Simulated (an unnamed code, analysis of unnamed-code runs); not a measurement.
## A hop of Be in MgB2C2 (Pnnm), charge 0

How high is the barrier when Be changes place in MgB2C2 (Pnnm)? The case: Be_i hop between interstitial places, charge 0, in a cell of 60 host atoms with 1 Be put in.

Main program and level: unnamed code; plane-wave PAW DFT, PBEsol; nudged elastic band between two relaxed defect structures.

## 1. The starting structure

The cell holds 61 atoms: 12 Mg, 24 B, 24 C and 1 Be. Its edges and angles: a = 8.529 Å, b = 8.529 Å, c = 8.298 Å, α = 90.0°, β = 90.0°, γ = 65.6°. It derives from MgB2C2 (space group Pnnm). Nearest the centre at fractional (0.770, 0.185, 0.333): Be61 at 1.37 Å, B32 at 1.61 Å, C38 at 1.78 Å, Mg23 at 1.94 Å, B30 at 1.98 Å, C15 at 2.53 Å, C35 at 2.53 Å, C13 at 2.53 Å.

The cell's shortest repeat is 8.3 Å.

## 2. Relaxation of the start point, charge 0

A barrier is counted from a minimum, so both ends are relaxed first. Small random displacements break the symmetry of the ideal sites, so that the defect can distort if it gains by it.

q0.start/input.yaml reads:

```yaml
crystal:
  lattice:
    - [4.61704896, 7.1710112, 0.0]
    - [-4.61704896, 7.1710112, 0.0]
    - [0.0, 0.0, 8.29768847]
  atoms:
    - { symbol: Mg, position: [0.0, 0.5, 0.16666667] }
    - { symbol: Mg, position: [0.5, 0.0, 0.16666667] }
    - { symbol: Mg, position: [0.0, 0.0, 0.0] }
    - { symbol: Mg, position: [0.5, 0.5, 0.0] }
    - { symbol: B, position: [0.30686491, 0.42274145, 0.16666667] }
    - { symbol: B, position: [0.80686491, 0.92274145, 0.16666667] }
    - { symbol: B, position: [0.19313509, 0.07725855, 0.16666667] }
    - { symbol: B, position: [0.69313509, 0.57725855, 0.16666667] }
    - { symbol: B, position: [0.42274145, 0.80686491, 0.0] }
    - { symbol: B, position: [0.92274145, 0.30686491, 0.0] }
    - { symbol: B, position: [0.07725855, 0.69313509, 0.0] }
    - { symbol: B, position: [0.57725855, 0.19313509, 0.0] }
    - { symbol: C, position: [0.00257364, 0.21824658, 0.16666667] }
    - { symbol: C, position: [0.50257364, 0.71824658, 0.16666667] }
    - { symbol: C, position: [0.49742636, 0.28175342, 0.16666667] }
    - { symbol: C, position: [0.99742636, 0.78175342, 0.16666667] }
    - { symbol: C, position: [0.21824658, 0.50257364, 0.0] }
    - { symbol: C, position: [0.71824658, 0.00257364, 0.0] }
    - { symbol: C, position: [0.28175342, 0.99742636, 0.0] }
    - { symbol: C, position: [0.78175342, 0.49742636, 0.0] }
    - { symbol: Mg, position: [0.0, 0.5, 0.5] }
    - { symbol: Mg, position: [0.5, 0.0, 0.5] }
    - { symbol: Mg, position: [0.0, 0.0, 0.33333333] }
    - { symbol: Mg, position: [0.5, 0.5, 0.33333333] }
    - { symbol: B, position: [0.30686491, 0.42274145, 0.5] }
    - { symbol: B, position: [0.80686491, 0.92274145, 0.5] }
    - { symbol: B, position: [0.19313509, 0.07725855, 0.5] }
    - { symbol: B, position: [0.69313509, 0.57725855, 0.5] }
    - { symbol: B, position: [0.42274145, 0.80686491, 0.33333333] }
    - { symbol: B, position: [0.92274145, 0.30686491, 0.33333333] }
    - { symbol: B, position: [0.07725855, 0.69313509, 0.33333333] }
    - { symbol: B, position: [0.57725855, 0.19313509, 0.33333333] }
    - { symbol: C, position: [0.00257364, 0.21824658, 0.5] }
    - { symbol: C, position: [0.50257364, 0.71824658, 0.5] }
    - { symbol: C, position: [0.49742636, 0.28175342, 0.5] }
    - { symbol: C, position: [0.99742636, 0.78175342, 0.5] }
    - { symbol: C, position: [0.21824658, 0.50257364, 0.33333333] }
    - { symbol: C, position: [0.71824658, 0.00257364, 0.33333333] }
    - { symbol: C, position: [0.28175342, 0.99742636, 0.33333333] }
    - { symbol: C, position: [0.78175342, 0.49742636, 0.33333333] }
    - { symbol: Mg, position: [0.0, 0.5, 0.83333333] }
    - { symbol: Mg, position: [0.5, 0.0, 0.83333333] }
    - { symbol: Mg, position: [0.0, 0.0, 0.66666667] }
    - { symbol: Mg, position: [0.5, 0.5, 0.66666667] }
    - { symbol: B, position: [0.30686491, 0.42274145, 0.83333333] }
    - { symbol: B, position: [0.80686491, 0.92274145, 0.83333333] }
    - { symbol: B, position: [0.19313509, 0.07725855, 0.83333333] }
    - { symbol: B, position: [0.69313509, 0.57725855, 0.83333333] }
    - { symbol: B, position: [0.42274145, 0.80686491, 0.66666667] }
    - { symbol: B, position: [0.92274145, 0.30686491, 0.66666667] }
    - { symbol: B, position: [0.07725855, 0.69313509, 0.66666667] }
    - { symbol: B, position: [0.57725855, 0.19313509, 0.66666667] }
    - { symbol: C, position: [0.00257364, 0.21824658, 0.83333333] }
    - { symbol: C, position: [0.50257364, 0.71824658, 0.83333333] }
    - { symbol: C, position: [0.49742636, 0.28175342, 0.83333333] }
    - { symbol: C, position: [0.99742636, 0.78175342, 0.83333333] }
    - { symbol: C, position: [0.21824658, 0.50257364, 0.66666667] }
    - { symbol: C, position: [0.71824658, 0.00257364, 0.66666667] }
    - { symbol: C, position: [0.28175342, 0.99742636, 0.66666667] }
    - { symbol: C, position: [0.78175342, 0.49742636, 0.66666667] }
    - { symbol: Be, position: [0.769781, 0.184633, 0.167734] }
basis:
  ecutwfc: 420
  xc_grid: 2
hamiltonian:
  xc: pbesol
kpoints:
  mp_grid: { grid: [1, 1, 1], shift: [0.25, 0.25, 0.25] }
scf:
  occupations: { method: fixed }
  max_iter: 120
output:
  forces: true
relax:
  f_tol: 0.02
  max_steps: 70
  random_displacement: { amplitude: 0.03, seed: 7670 }
```

Launch:

```console
$ dft run input.yaml --threads 4 --pin off --max-ram 7536MiB --backend cpu --events-out ev --progress --plain --runs-dir out
```

Numbers of over 12 decimals in the logs are rounded to 6 here.

Output:

```text
[... repeated set-up lines and file paths are left out, and long positions are rounded to six places ...]
The last accepted step is kept in <dir> (removed where the run ends without a failure and the disk answers)
Engine: dft, aarch64-unknown-linux-gnu
Pseudopotentials: kind: paw
Pseudopotential: Mg, paw, valence charge 10, recommended cutoff 420 eV (normal), Mg.paw
Pseudopotential: B, paw, valence charge 3, recommended cutoff 420 eV (normal), B.paw
Pseudopotential: C, paw, valence charge 4, recommended cutoff 420 eV (normal), C.paw
Pseudopotential: Be, paw, valence charge 2, recommended cutoff 420 eV (normal), Be.paw
Functional definition: PBEsol
  exchange = pbesol_x
  correlation = pbesol_c
Crystal: 61 atoms, lattice volume = 549.455 Å³
Basis set: ecut = 420 eV, 10723 PW (Γ), exchange–correlation on 120×120×120 points (8 copies of the dense FFT grid, shifted against one another)
Bands: 206, of which v1, the nominal top of the filled ones, is band 145 counted from 1 (144 counted from 0)
Symmetry: 1 space group operations
k-points: 1
Non-local potential: Mg, projectors of the file, l = 0: 3, l = 1: 2, l = 2: 1
Non-local potential: B, projectors of the file, l = 0: 2, l = 1: 2, l = 2: 1
Non-local potential: C, projectors of the file, l = 0: 2, l = 1: 2, l = 2: 1
Non-local potential: Be, projectors of the file, l = 0: 2, l = 1: 2, l = 2: 1
PAW form: soft (Blöchl's): semilocal exchange-correlation on the pseudo side does not see the compensation charge
PAW frozen core: Mg, regenerated for the run's functional, and the local potential with it (the file was generated under x = pbe(κ = 0.804, μ = 0.219515), c = pbe(β = 0.066725))
PAW frozen core: B, regenerated for the run's functional, and the local potential with it (the file was generated under x = pbe(κ = 0.804, μ = 0.219515), c = pbe(β = 0.066725))
PAW frozen core: C, regenerated for the run's functional, and the local potential with it (the file was generated under x = pbe(κ = 0.804, μ = 0.219515), c = pbe(β = 0.066725))
PAW frozen core: Be, regenerated for the run's functional, and the local potential with it (the file was generated under x = pbe(κ = 0.804, μ = 0.219515), c = pbe(β = 0.066725))
PAW one-centre angular grid: Mg, 110 points (default); XC on 64 Gauss nodes
PAW one-centre angular grid: B, 110 points (default); XC on 64 Gauss nodes
PAW one-centre angular grid: C, 110 points (default); XC on 64 Gauss nodes
PAW one-centre angular grid: Be, 110 points (default); XC on 64 Gauss nodes
Initial density: superposition of atomic densities (neutral atoms: chi_scale 0, normalization atom), corrected by the library's trained network
Initial wavefunctions: pseudopotential atomic-orbital guess
Functional: x = pbesol(κ = 0.804, μ = 0.123457), c = pbesol(β = 0.046)
SCF iter   1: F=—  HF=-32624.819644 eV  |F-HF|=—  |Δ(HF+E_count)|=         —  Δρ=6.94e-3  dr2=3.33e-1  ethr=1.77e-3  ⟨swp⟩=5.0  Hψ=682  notcnv=0  defer=57
preconditioner: auto → Resta (q_TF=auto, 2.453 Å⁻¹)  ε∞=4.2  [insulator: Δε(μ)=0.340 eV  Ē_g=12.348 eV  n_scr=148 (ndim 8)  ℏωp=22.1 eV  f_vac=0.005  ε∞_Penn≈4.2]
SCF iter   2: F=—  HF=-32624.746512 eV  |F-HF|=—  |Δ(HF+E_count)|=   7.31e-2  Δρ=3.49e-3  dr2=7.07e-2  ethr=1.15e-4  ⟨swp⟩=3.0  Hψ=289  notcnv=0  defer=59
SCF iter   3: F=—  HF=-32624.731373 eV  |F-HF|=—  |Δ(HF+E_count)|=   1.51e-2  Δρ=7.43e-4  dr2=4.31e-3  ethr=2.44e-5  ⟨swp⟩=2.0  Hψ=225  notcnv=0  defer=39
automatic band count: iteration 3 solves 186 bands in place of 206: the levels show a gap, and the empty bands left out lie too high to hold charge; the band table lists the bands solved (type scf.n_extra_bands for more)
SCF iter   4: F=—  HF=-32624.730993 eV  |F-HF|=—  |Δ(HF+E_count)|=   3.80e-4  Δρ=2.61e-4  dr2=6.71e-4  ethr=1.49e-6  ⟨swp⟩=2.0  Hψ=231  notcnv=0  defer=39
SCF iter   5: F=—  HF=-32624.730964 eV  |F-HF|=—  |Δ(HF+E_count)|=   2.93e-5  Δρ=8.97e-5  dr2=6.53e-5  ethr=2.31e-7  ⟨swp⟩=2.0  Hψ=243  notcnv=0  defer=39
SCF iter   6: F=-32624.730974 eV  HF=-32624.730977 eV  |F-HF|=2.98e-6  |Δ(HF+E_count)|=   1.33e-5  Δρ=3.24e-5  dr2=9.88e-6  ethr=3.45e-9  ⟨swp⟩=4.0  Hψ=608  notcnv=0
SCF 1 converged in 6 iterations: F = -32624.730974 eV  dr2 = 9.88e-6
  greatest PAW one-centre occupation: 1.000 electrons in one spin orbital (limit 2), on the Mg atom at site 22 (counted from 0), in its partial waves of l = 0
relax step   1: F+E_penalty+E_count = -32624.73097396 eV  Δ(F+E_penalty+E_count) = +0.000e0 eV  max|allowed force component| = 1.862e0 eV/Å  Δτ_max = 0.0000 Å  (6 SCF iters, dr2 threshold 1.00e-5 eV, accepted)
[... the SCF cycles and remarks between the steps are left out from here to the last step ...]
relax step   2: F+E_penalty+E_count = -32625.88089549 eV  Δ(F+E_penalty+E_count) = -1.150e0 eV  max|allowed force component| = 1.001e0 eV/Å  Δτ_max = 0.1101 Å  (5 SCF iters, dr2 threshold 1.00e-4 eV, accepted)
relax step   3: F+E_penalty+E_count = -32626.33630736 eV  Δ(F+E_penalty+E_count) = -4.554e-1 eV  max|allowed force component| = 2.487e-1 eV/Å  Δτ_max = 0.1263 Å  (5 SCF iters, dr2 threshold 6.26e-5 eV, accepted)
relax step   4: F+E_penalty+E_count = -32626.38057695 eV  Δ(F+E_penalty+E_count) = -4.427e-2 eV  max|allowed force component| = 1.901e-1 eV/Å  Δτ_max = 0.0360 Å  (5 SCF iters, dr2 threshold 3.87e-6 eV, accepted)
relax step   5: F+E_penalty+E_count = -32626.33001509 eV  Δ(F+E_penalty+E_count) = +5.056e-2 eV  max|allowed force component| = 5.257e-1 eV/Å  Δτ_max = 0.2000 Å  (6 SCF iters, dr2 threshold 2.26e-6 eV, rejected (line search))
relax step   6: F+E_penalty+E_count = -32626.40476693 eV  Δ(F+E_penalty+E_count) = -2.419e-2 eV  max|allowed force component| = 7.916e-2 eV/Å  Δτ_max = 0.0784 Å  (7 SCF iters, accepted)
relax step   7: F+E_penalty+E_count = -32626.40620137 eV  Δ(F+E_penalty+E_count) = -1.434e-3 eV  max|allowed force component| = 6.482e-2 eV/Å  Δτ_max = 0.0263 Å  (5 SCF iters, dr2 threshold 1.09e-6 eV, accepted)
relax step   8: F+E_penalty+E_count = -32626.40691667 eV  Δ(F+E_penalty+E_count) = -7.153e-4 eV  max|allowed force component| = 1.449e-2 eV/Å  Δτ_max = 0.0074 Å  (4 SCF iters, dr2 threshold 7.29e-7 eV, accepted)
iter 1 solved again at ethr=6.67e-11 eV; its pass at ethr=3.10e-3 eV (dr2=1.93e-7 eV) is discarded
SCF iter   1: F=—  HF=-32626.407017 eV  |F-HF|=—  |Δ(HF+E_count)|=         —  Δρ=6.32e-6  dr2=1.93e-7  ethr=6.67e-11  ⟨swp⟩=1.0  Hψ=396  notcnv=0  defer=36
automatic band count: iteration 1 solves 186 bands in place of 206: the levels show a gap, and the empty bands left out lie too high to hold charge; the band table lists the bands solved (type scf.n_extra_bands for more)
SCF iter   2: F=—  HF=-32626.406917 eV  |F-HF|=—  |Δ(HF+E_count)|=   1.00e-4  Δρ=3.59e-6  dr2=6.07e-8  ethr=3.45e-11  ⟨swp⟩=2.0  Hψ=616  notcnv=0
SCF iter   3: F=-32626.406917 eV  HF=-32626.406917 eV  |F-HF|=1.31e-9  |Δ(HF+E_count)|=   1.87e-9  Δρ=8.90e-7  dr2=5.47e-9  ethr=2.09e-11  ⟨swp⟩=2.0  Hψ=485  notcnv=0
SCF 9 converged in 3 iterations: F = -32626.406917 eV  dr2 = 5.47e-9
relax step   9: F+E_penalty+E_count = -32626.40691671 eV  Δ(F+E_penalty+E_count) = -4.171e-8 eV  max|allowed force component| = 1.442e-2 eV/Å  Δτ_max = 0.0000 Å  (3 SCF iters, accepted)
SCF converged after 3 iterations
Free energy (F): -32626.406917 eV
Harris-Foulkes:  -32626.406917 eV  (|F-HF|=1.31e-9)
Internal energy: -32626.406917 eV  (E = F + TS)
E sigma→0 (E₀):  -32626.406917 eV
Fermi energy:    9.183821 eV
--- Per-component energies (eV) ---
  E_band       = -3597.217994
  E_kinetic    = 4302.682082
  E_local      = -22418.865995  (includes V_loc(G=0)·N_el)
  E_nonlocal   = 2079.640612
  E_hartree    = 7904.782464
  E_xc         = -2299.774705
  E_vxc        = -2836.626797  (∫ρ·V_xc dr)
  E_paw        = -7523.014684  (= ΣΔE_a)
  E_vpaw       = -533.611239  (= ΣTr[D̂ρ^β])
  E_aug_tail   = 0.000084  (compensation charges beyond the density's cutoff)
  E_ewald      = -14673.432128
  E_core_change = 1.575353  (= ΣΔE_core)
  E_smearing   = -0.000000  (= −TS)
  E_closure    = 0.000000  (closes the sum)
  Σ components = -32626.406917   (vs F -32626.406917, Δ=0.00e0)
--- Forces (eV/Å), atoms counted from 1 ---
  atom   1  Mg     0.00124049     0.00231921     0.00221159
  atom   2  Mg     0.01026953     0.00105135     0.00129351
  [... 3 atoms left out ...]
  atom   6  B     -0.00439655     0.00649192     0.00326555
  [... 6 atoms left out ...]
  atom  13  C      0.00421278    -0.00035983    -0.00007443
  [... 1 atom left out ...]
  atom  15  C     -0.00358363    -0.00364200     0.00298504
  [... 7 atoms left out ...]
  atom  23  Mg    -0.00330511    -0.00285057     0.00358847
  [... 6 atoms left out ...]
  atom  30  B      0.00066381     0.00995387     0.00240374
  [... 1 atom left out ...]
  atom  32  B     -0.00117190    -0.00165267    -0.00875842
  atom  33  C      0.00288097    -0.00329688     0.00254689
  [... 1 atom left out ...]
  atom  35  C      0.00528620     0.00384609     0.00221982
  [... 2 atoms left out ...]
  atom  38  C     -0.00450444    -0.00369742    -0.00024181
  [... 22 atoms left out ...]
  atom  61  Be     0.01442071    -0.00719747    -0.00281021
  max |Σ_I F_I| component: 6.46e-6 eV/Å
--- Relaxed structure (9 steps of the walk, 8 accepted, 0 SCFs on fresh bases) ---
  F+E_penalty+E_count = -32626.40691671 eV   max|allowed force component| = 1.442e-2 eV/Å
  atoms:
    - { symbol: Mg, position: [-0.000919, 0.490964, 0.167837] }
    - { symbol: Mg, position: [0.502397, 0.005603, 0.165659] }
    [... 3 atoms left out ...]
    - { symbol: B, position: [0.816890, 0.921646, 0.164768] }
    [... 6 atoms left out ...]
    - { symbol: C, position: [-0.021137, 0.207989, 0.166591] }
    [... 1 atom left out ...]
    - { symbol: C, position: [0.511499, 0.283465, 0.164876] }
    [... 7 atoms left out ...]
    - { symbol: Mg, position: [0.035119, -0.031069, 0.336373] }
    [... 6 atoms left out ...]
    - { symbol: B, position: [0.903605, 0.303197, 0.336466] }
    [... 1 atom left out ...]
    - { symbol: B, position: [0.586000, 0.199050, 0.338171] }
    - { symbol: C, position: [-0.005718, 0.218365, 0.500164] }
    [... 1 atom left out ...]
    - { symbol: C, position: [0.502459, 0.284233, 0.502138] }
    [... 2 atoms left out ...]
    - { symbol: C, position: [0.733253, 0.010469, 0.329479] }
    [... 22 atoms left out ...]
    - { symbol: Be, position: [0.765807, 0.187000, 0.196886] }
```

It took 58 s on 4 threads of Arm Neoverse N1, shared host; peak memory 0.85 GiB.

Relaxation path:

```
step  energy less that of the first step (eV)  largest force component (eV/Å)
   1                                   0.0000                          1.8620
   2                                  -1.1499                          1.0007
   3                                  -1.6053                          0.2487
   4                                  -1.6496                          0.1901
   5                                  -1.5990                          0.5257
   6                                  -1.6738                          0.0792
   7                                  -1.6752                          0.0648
   8                                  -1.6759                          0.0145
   9                                  -1.6759                          0.0144
```

Relaxation step 5 was tried and not accepted.

The atoms that moved most (Å, from the sites as typed, ahead of the random displacement, the mean shift of all atoms taken out):

```
atom      dx      dy      dz  length
Mg23   0.306   0.029   0.027   0.308
 C13  -0.062  -0.243   0.002   0.251
Be61  -0.029  -0.011   0.244   0.246
 B30  -0.071  -0.163   0.028   0.181
 C38   0.033   0.164  -0.030   0.170
 Mg3   0.156  -0.019  -0.033   0.161
 B10  -0.055  -0.122  -0.021   0.135
 C15   0.057   0.113  -0.013   0.128
```

Neighbours of Be61 at the end:

```
atom  distance (Å)
 B32         1.899
 C13         1.915
 C38         1.975
 C15         1.994
  B6         2.137
 B30         2.161
 B12         2.250
 C18         2.427
```

This step gave:

* free energy: -32626.4069 eV
* r.m.s. move of the farther half of the atoms: 0.07406 Å
* largest move from the ideal geometry of this structure, a common shift of the far atoms taken out: 0.3190 Å

The relaxation gained 1.676 eV and ended with a largest force component of 0.014 eV/Å.

(Continued in part 2 of 5.)

[Logs are printed without paths, hosts, clocks, repeated set-up lines and the standing remarks that a program may print on its own settings, such as how far it seeks lower states.]

[Hosts, paths, dates, database ids (printed as entryN), source tags and the programs' standing remarks are cut or masked in the printed files.]
